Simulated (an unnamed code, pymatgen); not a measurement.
**What cell gives these lines?**

Radiation: Cu Kα (mean) X-rays, λ = 1.54184 Å. One phase. It contains Ge, Al and Be. Its calculated density is 3.95 g/cm³.

Simulated with pymatgen: kinematic powder X-ray diffraction, neutral independent atoms without anomalous dispersion, Lorentz-polarisation factor of an unpolarised beam without monochromator; isotropic B of 0.86 Å² (Ge), 1.32 Å² (Al) and 1.59 Å² (Be). In this Laue class inequivalent planes fall at the same angle; a line is named by one strong member, which may differ between radiations. Listed are all lines between 5° and 80°, the first 20.

| 2θ (°) | I |
| --- | --- |
| 13.884 | 4.0 |
| 25.829 | 65.6 |
| 27.977 | 21.8 |
| 29.439 | 80.4 |
| 38.443 | 100.0 |
| 42.519 | 4.8 |
| 45.550 | 61.1 |
| 47.850 | 1.1 |
| 50.421 | 24.0 |
| 53.103 | 7.8 |
| 54.309 | 18.4 |
| 55.169 | 12.5 |
| 57.823 | 0.1 |
| 61.085 | 22.0 |
| 64.066 | 7.6 |
| 64.366 | 15.0 |
| 70.280 | 7.7 |
| 72.503 | 5.4 |
| 74.250 | 9.2 |
| 74.361 | 3.3 |

**Task.** Index the lines, give the cell and say what the absences tell of the space group.

The lines index on hexagonal axes, where 1/d² = 4(h² + hk + k²)/(3a²) + l²/c². Least squares over the listed lines gives 4/(3a²) = 0.084051 and 1/c² = 0.024580 Å⁻².

```
2θ (°)  1/d² obs  hkl  1/d² calc
13.884   0.02458  001    0.02458
25.829   0.08405  100    0.08405
27.977   0.09832  002    0.09832
29.439   0.10863  101    0.10863
38.443   0.18237  012    0.18237
42.519   0.22122  003    0.22122
45.550   0.25215  110    0.25215
47.850   0.27673  111    0.27673
50.421   0.30527  103    0.30527
53.103   0.33620  200    0.33620
54.309   0.35047  112    0.35047
55.169   0.36079  201    0.36078
57.823   0.39328  004    0.39328
61.085   0.43452  202    0.43452
64.066   0.47337  113    0.47337
64.366   0.47734  104    0.47733
70.280   0.55743  023    0.55742
72.503   0.58836  210    0.58835
74.250   0.61294  211    0.61293
74.361   0.61451  005    0.61450
```

Cell: a = 3.9829 Å, c = 6.3783 Å; volume 87.6 Å³.

In the true structure no condition holds for general hkl: the lattice is primitive. The space group sets no further condition on zones or rows. Absences alone leave P3, P-3, P312, P321, P3m1, P31m, P-31m, P-3m1, P6, P-6, P6/m, P622, P6mm, P-6m2, P-62m and P6/mmm; intensities must choose among them.

The cell's mass is ρV/1.6605 = 208 u, which 1 × BeAl2Ge2 (208.26 u each) matches.

Structure used (BeAl2Ge2, P-3m1 (no. 164)):

| site | atom | x | y | z |
| --- | --- | --- | --- | --- |
| 2d | Ge | 1/3 | 2/3 | 0.1931 |
| 2d | Al | 1/3 | 2/3 | 0.6240 |
| 1a | Be | 0 | 0 | 0 |

A made-up structure: cell and coordinates come from a PBE relaxation of a made-up starting structure.

What the underlying runs cost (BeAl2Ge2), all on 4 threads of Arm Neoverse V2, shared host:

| program | run | level | atoms | k-mesh | cutoff | wall time |
| --- | --- | --- | --- | --- | --- | --- |
| pymatgen | X-ray powder pattern | – | – | – | – | 1 s |
| unnamed code | cell relaxation | PBE | 5 | 8×8×4 | 420 eV | 7 s |

[Logs are printed without paths, hosts, clocks, repeated set-up lines and the standing remarks that a program may print on its own settings, such as how far it seeks lower states.]

[A formula made up here can match a known compound.]
